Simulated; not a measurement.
## 1T-GeI2 monolayer in a perpendicular field

Wanted: the out-of-plane response of the 1T-GeI2 monolayer. A positive field points along +c.

Method: plane-wave DFT, PBE-D4, built-in PAW, in the first sound run; inputs show where later runs differ.

## (1) The structure

The cell holds 3 atoms: 2 I and 1 Ge. Cell: a = 4.330 Å, b = 4.330 Å, c = 34.589 Å, α = 90.0°, β = 90.0°, γ = 120.0°. Vacuum lies along c.

## (2) Relaxing the slab

The starting cell is a guess, so the in-plane lattice and the atoms are relaxed first, with the slab cut off from its images along the normal.

File input.yaml:

```yaml
crystal:
  lattice:
    - [4.33, 0.0, 0.0]
    - [-2.165, 3.7498899984, 0.0]
    - [0.0, 0.0, 34.5888543835]
  atoms:
    - { symbol: I, position: [0.6666666667, 0.3333333333, 0.4741411733] }
    - { symbol: Ge, position: [0.0, 0.0, 0.5] }
    - { symbol: I, position: [0.3333333333, 0.6666666667, 0.5258588267] }
  periodic: [true, true, false]
kpoints:
  mp_grid: { grid: [12, 12, 1] }
hamiltonian:
  xc: pbe
  dispersion: d4
scf:
  occupations: { method: fermi_dirac, width: 0.05 }
  convergence: { dr2_threshold: 1.0e-09 }
relax:
  f_tol: 0.004
  max_steps: 90
  cell: {}
output:
  write_potential: true
  write_density: true
  volumetric_format: npy
```

Run with:

```
> dft run input.yaml --threads 4 --pin off --max-ram 6144MiB --backend cpu --events-out ev --progress --plain --runs-dir out
```

Numbers of over 12 decimals in the logs are rounded to 6 here.

What it wrote:

```text
Warning: relax.cell: scf.convergence.dr2_threshold = 1e-9 eV is looser than the 2.15862920333e-10 eV advised for a relaxation that steers and ends on the stress (1e-10 eV for each atom of the cell: 3, times the square of relax.cell.stress_2d_tol = 0.05 N/m over 11.8 Å (the atoms' height at the walk's start and 5 Å past either face), 4.241e-2 GPa, over a crystal's default 0.05). What an SCF threshold leaves in a stress goes as its square root, and in the free energy as the threshold itself, and one threshold admits the most on a small cell: [figures from the program's tests cut] Set scf.convergence.dr2_threshold to 2.15862920333e-10 eV or tighter. [rest of the remark cut]
Engine: dft, x86_64-unknown-linux-gnu
Pseudopotentials: kind: paw
Pseudopotential: I, paw, valence charge 17, recommended cutoff 420 eV (normal), I.paw
Pseudopotential: Ge, paw, valence charge 14, recommended cutoff 420 eV (normal), Ge.paw
Functional definition: PBE
  parameter kappa = 0.804
  parameter beta = 0.066725
  exchange = pbe_x(kappa = kappa, mu = beta*pi^2/3)
  correlation = pbe_c(beta = beta)
Crystal: 3 atoms, lattice volume = 561.620 Å³
Basis set: ecut = 420 eV, 10993 PW (Γ), exchange–correlation on 60×60×480 points (8 copies of the dense FFT grid, shifted against one another)
Bands: 29, of which v1, the nominal top of the filled ones, is band 24 counted from 1 (23 counted from 0)
Symmetry: 12 space group operations
Space group: P-3m1 (ITA 164), of the structure as read, at distance tolerance 8.3e-5 Å
k-points: 19 of 144
Non-local potential: I, projectors of the file, l = 0: 2, l = 1: 2, l = 2: 2, l = 3: 2
Non-local potential: Ge, projectors of the file, l = 0: 2, l = 1: 2, l = 2: 3, l = 3: 1
PAW form: soft (Blöchl's): semilocal exchange-correlation on the pseudo side does not see the compensation charge
PAW one-centre angular grid: I, 590 points (default); XC on 64 Gauss nodes
PAW one-centre angular grid: Ge, 590 points (default); XC on 64 Gauss nodes
Initial density: superposition of atomic densities (neutral atoms: chi_scale 0, normalization atom), corrected by the library's trained network
Initial wavefunctions: pseudopotential atomic-orbital guess
Functional: x = pbe(κ = 0.804, μ = 0.219515), c = pbe(β = 0.066725)
SCF iter   1: F=—  HF=-19318.874744 eV  |F-HF|=—  |Δ(HF+E_count)|=         —  Δρ=1.51e-3  dr2=1.35e-2  ethr=1.77e-3  ⟨swp⟩=18.6  Hψ=4231  notcnv=0
preconditioner: auto → Resta (q_TF=auto, 1.811 Å⁻¹)  ε∞=1.4  [insulator: Δε(μ)=0.844 eV  Ē_g=9.770 eV  σ=0.050 eV  W_gap=1.00  n_scr=60 (ndim 8)  ℏωp=6.5 eV  f_vac=0.826  D(μ)=0.00/eV (n_scr^D=0)  ε∞_Penn≈1.4  vacuum switching on, ρ_ref=6.9e-3 e/Å³]
SCF iter   2: F=—  HF=-19318.871949 eV  |F-HF|=—  |Δ(HF+E_count)|=   2.79e-3  Δρ=7.56e-4  dr2=1.94e-3  ethr=2.82e-5  ⟨swp⟩=4.4  Hψ=1676  notcnv=0  defer=9
SCF iter   3: F=—  HF=-19318.873012 eV  |F-HF|=—  |Δ(HF+E_count)|=   1.06e-3  Δρ=2.27e-4  dr2=2.39e-4  ethr=4.04e-6  ⟨swp⟩=3.5  Hψ=1162  notcnv=0  defer=9
SCF iter   4: F=—  HF=-19318.873229 eV  |F-HF|=—  |Δ(HF+E_count)|=   2.17e-4  Δρ=3.82e-5  dr2=1.17e-5  ethr=4.97e-7  ⟨swp⟩=4.4  Hψ=1434  notcnv=0  defer=9
SCF iter   5: F=—  HF=-19318.873226 eV  |F-HF|=—  |Δ(HF+E_count)|=   2.88e-6  Δρ=1.28e-5  dr2=1.09e-6  ethr=2.44e-8  ⟨swp⟩=3.8  Hψ=1207  notcnv=0  defer=9
SCF iter   6: F=—  HF=-19318.873297 eV  |F-HF|=—  |Δ(HF+E_count)|=   7.07e-5  Δρ=3.03e-6  dr2=5.78e-8  ethr=2.27e-9  ⟨swp⟩=3.1  Hψ=964  notcnv=0  defer=9
SCF iter   7: F=—  HF=-19318.873297 eV  |F-HF|=—  |Δ(HF+E_count)|=   1.36e-7  Δρ=1.33e-6  dr2=6.79e-9  ethr=1.20e-10  ⟨swp⟩=3.1  Hψ=1218  notcnv=0  defer=9
SCF iter   8: F=-19318.873297 eV  HF=-19318.873297 eV  |F-HF|=3.65e-9  |Δ(HF+E_count)|=   1.53e-8  Δρ=2.44e-7  dr2=3.00e-10  ethr=2.08e-12  ⟨swp⟩=13.1  Hψ=4206  notcnv=0
SCF 1 converged in 8 iterations: F = -19318.873297 eV  dr2 = 3.00e-10
  greatest PAW one-centre occupation: 0.999 electrons in one spin orbital (limit 2), on the I atom at site 2 (counted from 0), in its partial waves of l = 2
relax step   1: F+E_penalty+E_count = -19318.87329705 eV  Δ(F+E_penalty+E_count) = +0.000e0 eV  max|allowed force component| = 4.983e0 eV/Å  Δτ_max = 0.0000 Å  P = +16.282 N/m  Ω = 561.620 Å³  fix = [c, alpha, beta]  reactions: c +0.000 N/m  (8 SCF iters, accepted)
Crystal: 3 atoms, lattice volume = 572.079 Å³
Basis set: ecut = 420 eV, 11245 PW (Γ), exchange–correlation on 60×60×480 points (8 copies of the dense FFT grid, shifted against one another)
Initial density: handed on by an earlier stage of this run
Initial wavefunctions: those handed on with the density
iter 1 solved again at ethr=1.16e-4 eV; its pass at ethr=3.10e-3 eV (dr2=5.55e-2 eV) is discarded
SCF iter   1: F=—  HF=-19320.765334 eV  |F-HF|=—  |Δ(HF+E_count)|=         —  Δρ=2.18e-3  dr2=5.59e-2  ethr=1.16e-4  ⟨swp⟩=2.9  Hψ=4260  notcnv=0
preconditioner: auto → Resta (q_TF=auto, 1.805 Å⁻¹)  ε∞=1.4  [insulator: Δε(μ)=1.114 eV  Ē_g=9.873 eV  σ=0.050 eV  W_gap=1.00  n_scr=60 (ndim 8)  ℏωp=6.6 eV  f_vac=0.820  D(μ)=0.00/eV (n_scr^D=0)  ε∞_Penn≈1.4  vacuum switching on, ρ_ref=7.1e-3 e/Å³]
SCF iter   2: F=—  HF=-19320.750587 eV  |F-HF|=—  |Δ(HF+E_count)|=   1.47e-2  Δρ=8.97e-4  dr2=3.21e-3  ethr=1.16e-4  ⟨swp⟩=3.9  Hψ=1041  notcnv=0
SCF iter   3: F=—  HF=-19320.749940 eV  |F-HF|=—  |Δ(HF+E_count)|=   6.47e-4  Δρ=4.09e-4  dr2=6.25e-4  ethr=6.68e-6  ⟨swp⟩=2.8  Hψ=1107  notcnv=0
SCF iter   4: F=—  HF=-19320.750017 eV  |F-HF|=—  |Δ(HF+E_count)|=   7.72e-5  Δρ=1.59e-4  dr2=8.47e-5  ethr=1.30e-6  ⟨swp⟩=2.7  Hψ=917  notcnv=0
SCF iter   5: F=—  HF=-19320.750036 eV  |F-HF|=—  |Δ(HF+E_count)|=   1.89e-5  Δρ=3.11e-5  dr2=3.32e-6  ethr=1.76e-7  ⟨swp⟩=2.8  Hψ=1190  notcnv=0
SCF iter   6: F=—  HF=-19320.750108 eV  |F-HF|=—  |Δ(HF+E_count)|=   7.20e-5  Δρ=8.16e-6  dr2=2.53e-7  ethr=6.91e-9  ⟨swp⟩=3.6  Hψ=1252  notcnv=0
SCF iter   7: F=—  HF=-19320.750108 eV  |F-HF|=—  |Δ(HF+E_count)|=   1.16e-7  Δρ=1.60e-6  dr2=1.67e-8  ethr=5.26e-10  ⟨swp⟩=3.8  Hψ=1317  notcnv=0
SCF iter   8: F=-19320.750108 eV  HF=-19320.750108 eV  |F-HF|=1.44e-9  |Δ(HF+E_count)|=   1.90e-9  Δρ=3.09e-7  dr2=4.71e-10  ethr=2.08e-12  ⟨swp⟩=10.3  Hψ=4360  notcnv=0
SCF 2 converged in 8 iterations: F = -19320.750108 eV  dr2 = 4.71e-10
relax step   2: F+E_penalty+E_count = -19320.75010829 eV  Δ(F+E_penalty+E_count) = -1.877e0 eV  max|allowed force component| = 3.310e0 eV/Å  Δτ_max = 0.1995 Å  P = +8.370 N/m  Ω = 572.079 Å³  energy of the carried Pulay correction = -2.802e-4 eV  fix = [c, alpha, beta]  reactions: c +0.000 N/m  (8 SCF iters, accepted)
Crystal: 3 atoms, lattice volume = 575.932 Å³
[...]
SCF iter   3: F=—  HF=-19321.819365 eV  |F-HF|=—  |Δ(HF+E_count)|=   3.07e-4  Δρ=4.13e-4  dr2=6.23e-4  ethr=5.77e-6  ⟨swp⟩=3.9  Hψ=1295  notcnv=0
SCF iter   4: F=—  HF=-19321.819419 eV  |F-HF|=—  |Δ(HF+E_count)|=   5.38e-5  Δρ=7.36e-5  dr2=2.29e-5  ethr=1.30e-6  ⟨swp⟩=2.4  Hψ=711  notcnv=0
SCF iter   5: F=—  HF=-19321.819409 eV  |F-HF|=—  |Δ(HF+E_count)|=   9.62e-6  Δρ=1.96e-5  dr2=1.76e-6  ethr=4.77e-8  ⟨swp⟩=4.0  Hψ=1266  notcnv=0
SCF iter   6: F=—  HF=-19321.819476 eV  |F-HF|=—  |Δ(HF+E_count)|=   6.70e-5  Δρ=6.93e-6  dr2=1.06e-7  ethr=3.66e-9  ⟨swp⟩=3.0  Hψ=980  notcnv=0
SCF iter   7: F=—  HF=-19321.819476 eV  |F-HF|=—  |Δ(HF+E_count)|=   9.73e-8  Δρ=9.71e-7  dr2=3.07e-9  ethr=2.21e-10  ⟨swp⟩=3.2  Hψ=1033  notcnv=0
SCF iter   8: F=-19321.819476 eV  HF=-19321.819476 eV  |F-HF|=1.43e-9  |Δ(HF+E_count)|=   6.04e-9  Δρ=2.92e-7  dr2=3.73e-10  ethr=2.08e-12  ⟨swp⟩=11.0  Hψ=3722  notcnv=0
SCF 3 converged in 8 iterations: F = -19321.819476 eV  dr2 = 3.73e-10
relax step   3: F+E_penalty+E_count = -19321.81947600 eV  Δ(F+E_penalty+E_count) = -1.069e0 eV  max|allowed force component| = 1.993e0 eV/Å  Δτ_max = 0.1949 Å  P = +3.683 N/m  Ω = 575.932 Å³  energy of the carried Pulay correction = -3.821e-4 eV  fix = [c, alpha, beta]  reactions: c +0.000 N/m  (8 SCF iters, accepted)
[...]
relax step   4: F+E_penalty+E_count = -19322.37621601 eV  Δ(F+E_penalty+E_count) = -5.567e-1 eV  max|allowed force component| = 9.115e-1 eV/Å  Δτ_max = 0.1948 Å  P = +0.822 N/m  Ω = 575.000 Å³  energy of the carried Pulay correction = -3.576e-4 eV  fix = [c, alpha, beta]  reactions: c +0.000 N/m  (8 SCF iters, accepted)
[...]
relax step   5: F+E_penalty+E_count = -19322.57368653 eV  Δ(F+E_penalty+E_count) = -1.975e-1 eV  max|allowed force component| = 1.019e-1 eV/Å  Δτ_max = 0.2000 Å  P = -0.611 N/m  Ω = 560.700 Å³  energy of the carried Pulay correction = +2.491e-5 eV  fix = [c, alpha, beta]  reactions: c -0.000 N/m  (9 SCF iters, accepted)
[...]
relax step   6: F+E_penalty+E_count = -19322.59130974 eV  Δ(F+E_penalty+E_count) = -1.762e-2 eV  max|allowed force component| = 3.787e-2 eV/Å  Δτ_max = 0.0557 Å  P = -0.561 N/m  Ω = 547.818 Å³  energy of the carried Pulay correction = +3.779e-4 eV  fix = [c, alpha, beta]  reactions: c -0.000 N/m  (8 SCF iters, accepted)
[...]
relax step   7: F+E_penalty+E_count = -19322.59811412 eV  Δ(F+E_penalty+E_count) = -6.804e-3 eV  max|allowed force component| = 4.363e-2 eV/Å  Δτ_max = 0.0003 Å  P = -0.105 N/m  Ω = 537.134 Å³  energy of the carried Pulay correction = +6.769e-4 eV  fix = [c, alpha, beta]  reactions: c -0.000 N/m  (8 SCF iters, accepted)
[...]
relax step   8: F+E_penalty+E_count = -19322.59982670 eV  Δ(F+E_penalty+E_count) = -1.713e-3 eV  max|allowed force component| = 3.426e-3 eV/Å  Δτ_max = 0.0229 Å  P = +0.011 N/m  Ω = 530.293 Å³  energy of the carried Pulay correction = +8.715e-4 eV  fix = [c, alpha, beta]  reactions: c +0.000 N/m  (7 SCF iters, accepted)
Initial wavefunctions: pseudopotential atomic-orbital guess (no wavefunctions were taken with the density)
iter 1 solved again at ethr=2.92e-6 eV; its pass at ethr=3.10e-3 eV (dr2=1.40e-3 eV) is discarded
SCF iter   1: F=—  HF=-19322.599206 eV  |F-HF|=—  |Δ(HF+E_count)|=         —  Δρ=1.58e-5  dr2=2.26e-7  ethr=2.92e-6  ⟨swp⟩=4.1  Hψ=5351  notcnv=0
eigensolver tolerance schedule: the retry pair's looser diagonalisation over-reported the residual by 6195.25 of it (diagonalisation noise at an unbounded share of the residual, at the tolerance the schedule requests for it); recorded, not acted on — ethr = c·dr2/N_el stays at c = 1.0e-1
preconditioner: auto → Resta (q_TF=auto, 1.828 Å⁻¹)  ε∞=1.6  [insulator: Δε(μ)=2.166 eV  Ē_g=9.138 eV  σ=0.050 eV  W_gap=1.00  n_scr=62 (ndim 8)  ℏωp=6.8 eV  f_vac=0.784  D(μ)=0.00/eV (n_scr^D=0)  ε∞_Penn≈1.6  vacuum switching on, ρ_ref=6.1e-3 e/Å³]
SCF iter   2: F=—  HF=-19322.599123 eV  |F-HF|=—  |Δ(HF+E_count)|=   8.37e-5  Δρ=1.04e-5  dr2=1.94e-7  ethr=4.71e-10  ⟨swp⟩=5.1  Hψ=1758  notcnv=0
SCF iter   3: F=—  HF=-19322.599123 eV  |F-HF|=—  |Δ(HF+E_count)|=   6.78e-8  Δρ=3.59e-6  dr2=3.57e-8  ethr=4.05e-10  ⟨swp⟩=2.0  Hψ=817  notcnv=0
SCF iter   4: F=—  HF=-19322.599123 eV  |F-HF|=—  |Δ(HF+E_count)|=   1.64e-8  Δρ=9.84e-7  dr2=2.08e-8  ethr=7.44e-11  ⟨swp⟩=3.0  Hψ=924  notcnv=0
SCF iter   5: F=-19322.599123 eV  HF=-19322.599123 eV  |F-HF|=6.18e-11  |Δ(HF+E_count)|=   3.34e-9  Δρ=2.62e-7  dr2=2.76e-10  ethr=2.08e-12  ⟨swp⟩=14.4  Hψ=4395  notcnv=0
SCF 9 converged in 5 iterations: F = -19322.599123 eV  dr2 = 2.76e-10
relax step   9: F+E_penalty+E_count = -19322.59912283 eV  Δ(F+E_penalty+E_count) = +7.039e-4 eV  max|allowed force component| = 3.412e-3 eV/Å  Δτ_max = 0.0000 Å  P = +0.008 N/m  Ω = 530.293 Å³  fix = [c, alpha, beta]  reactions: c +0.000 N/m  stress off target by 7.92e-3 N/m on what of the cell is left free  SCF on the basis re-selected at this cell (its energy is not comparable with the rows above)  (5 SCF iters)
basis re-selected at this cell: Δ(F+E_penalty+E_count) = +7.039e-4 eV, ΔP = -0.003 N/m vs the last step (what re-selecting the basis moved, of the pressure what is left beyond the Pulay correction that the steps carried, after the strain that the cell walked since its last selection, with what the two solves' SCF thresholds leave and, on support functions, any second-order correction that the steps lacked; it is no m [...]
SCF converged after 5 iterations
Free energy (F): -19322.599123 eV
Harris-Foulkes:  -19322.599123 eV  (|F-HF|=6.18e-11)
Internal energy: -19322.599123 eV  (E = F + TS)
E sigma→0 (E₀):  -19322.599123 eV
Fermi energy:    -4.638695 eV
--- Per-component energies (eV) ---
  E_band       = -1489.209134
  E_kinetic    = 485.311810
  E_local      = -99430.032385  (includes V_loc(G=0)·N_el)
  E_nonlocal   = 230.006266
  E_hartree    = 49338.425043
  E_xc         = -330.625173
  E_vxc        = -319.950637  (∫ρ·V_xc dr)
  E_paw        = -11644.395984  (= ΣΔE_a)
  E_vpaw       = -1131.392770  (= ΣTr[D̂ρ^β])
  E_aug_tail   = 0.000270  (compensation charges beyond the density's cutoff)
  E_ewald      = 42029.490526
  E_disp       = -0.779496  (pairwise vdW)
  E_smearing   = -0.000000  (= −TS)
  E_closure    = -0.000000  (closes the sum)
  Σ components = -19322.599123   (vs F -19322.599123, Δ=0.00e0)
--- Forces (eV/Å), atoms counted from 1 ---
  atom   1  I      0.00000000     0.00000000     0.00341190
  atom   2  Ge     0.00000000     0.00000000     0.00000000
  atom   3  I      0.00000000    -0.00000000    -0.00341190
  max |Σ_I F_I| component: 6.94e-18 eV/Å
--- 2D stress c σ (N/m, compression-positive) ---
        0.007925      -0.000000       0.000000
       -0.000000       0.007925       0.000000
        0.000000       0.000000       0.000000
  P = ½ c Tr σ = 0.0079 N/m
--- Band table (eV; the first three rows and the last of 19) ---
  k-point 0: bands = [... 20 lower, -6.8630, -6.6212, -6.6212, -6.3305, -3.6258, -3.0538, -3.0538, -0.5931, ... 1 higher]
  k-point 1: bands = [... 20 lower, -7.0341, -6.8871, -6.5685, -5.9708, -3.3751, -3.0364, -2.9630, -0.4666, ... 1 higher]
  k-point 2: bands = [... 20 lower, -7.3356, -7.2978, -6.5721, -5.8069, -3.2429, -2.7434, -2.5366, -0.2817, ... 1 higher]
  k-point 18: bands = [... 20 lower, -8.9262, -7.2770, -7.2770, -6.1553, -2.2519, -2.2519, -1.7385, 1.3787, ... 1 higher]
--- Relaxed structure (8 steps of the walk, 8 accepted, 1 SCFs on fresh bases) ---
  F+E_penalty+E_count = -19322.59912283 eV   max|allowed force component| = 3.412e-3 eV/Å   (the final SCF, on the basis selected at the relaxed cell)
  cell:  # Å, volume = 530.2925 Å³
    - [4.207502, 0, 0]
    - [-2.103751, 3.643804, 0]
    - [0, 0, 34.5888543835]
  atoms:
    - { symbol: I, position: [0.666667, 0.333333, 0.449063] }
    - { symbol: Ge, position: [0, 0, 0.5] }
    - { symbol: I, position: [0.333333, 0.666667, 0.550937] }
```

Elapsed: 82 s, on 4 threads of Intel Xeon at 2.70GHz, shared host; peak memory 1 GiB.

The steps of the relaxation:

```
step  energy less that of the first step (eV)  largest force component (eV/Å)  volume (Å³)
   1                                   0.0000                          4.9833       561.62
   2                                  -1.8768                          3.3097       572.08
   3                                  -2.9462                          1.9933       575.93
   4                                  -3.5029                          0.9115       575.00
   5                                  -3.7004                          0.1019       560.70
   6                                  -3.7180                          0.0379       547.82
   7                                  -3.7248                          0.0436       537.13
   8                                  -3.7265                          0.0034       530.29
  9*                                  -3.7258                          0.0034       530.29
```

Relaxation steps marked * repeat the geometry before them on a plane-wave basis chosen anew for their cell, so energy and pressure can jump there.

Forces are held to the 12 operations that the run works with; a distortion that breaks them can't arise in this run.

```
cell as run  before  after  change
      a (Å)   4.330  4.208  -2.8 %
      b (Å)   4.330  4.208  -2.8 %
```

The atoms that moved most (Å, along periodic axes as changes of fractional coordinates times the final cell, across vacuum about the mean position):

```
atom     dx     dy      dz  length
  I1  0.000  0.000  -0.867   0.867
  I3  0.000  0.000   0.867   0.867
```

The relaxed structure:

```xyz
3
Lattice="4.2075 0.0000 0.0000 -2.1038 3.6438 0.0000 0.0000 0.0000 34.5889" Properties=species:S:1:pos:R:3
I     2.1038    1.2146   15.5326
Ge    0.0000    0.0000   17.2944
I     0.0000    2.4292   19.0563
```

This step gave:

```
gap on the k-mesh : 2.166 eV
```

The lattice constant a goes from 4.330 to 4.208 Å.

(Continued in part 2 of 3.)

[Logs are printed without paths, hosts, clocks, repeated set-up lines and the standing remarks that a program may print on its own settings, such as how far it seeks lower states.]

[Hosts, paths, dates, database ids (printed as entryN), source tags and the programs' standing remarks are cut or masked in the printed files.]

[Maps of the electrostatic potential energy from the program leave out the sawtooth potential of an applied field or a dipole correction, so their vacuum need not be flat; planar profiles and work functions include it.]
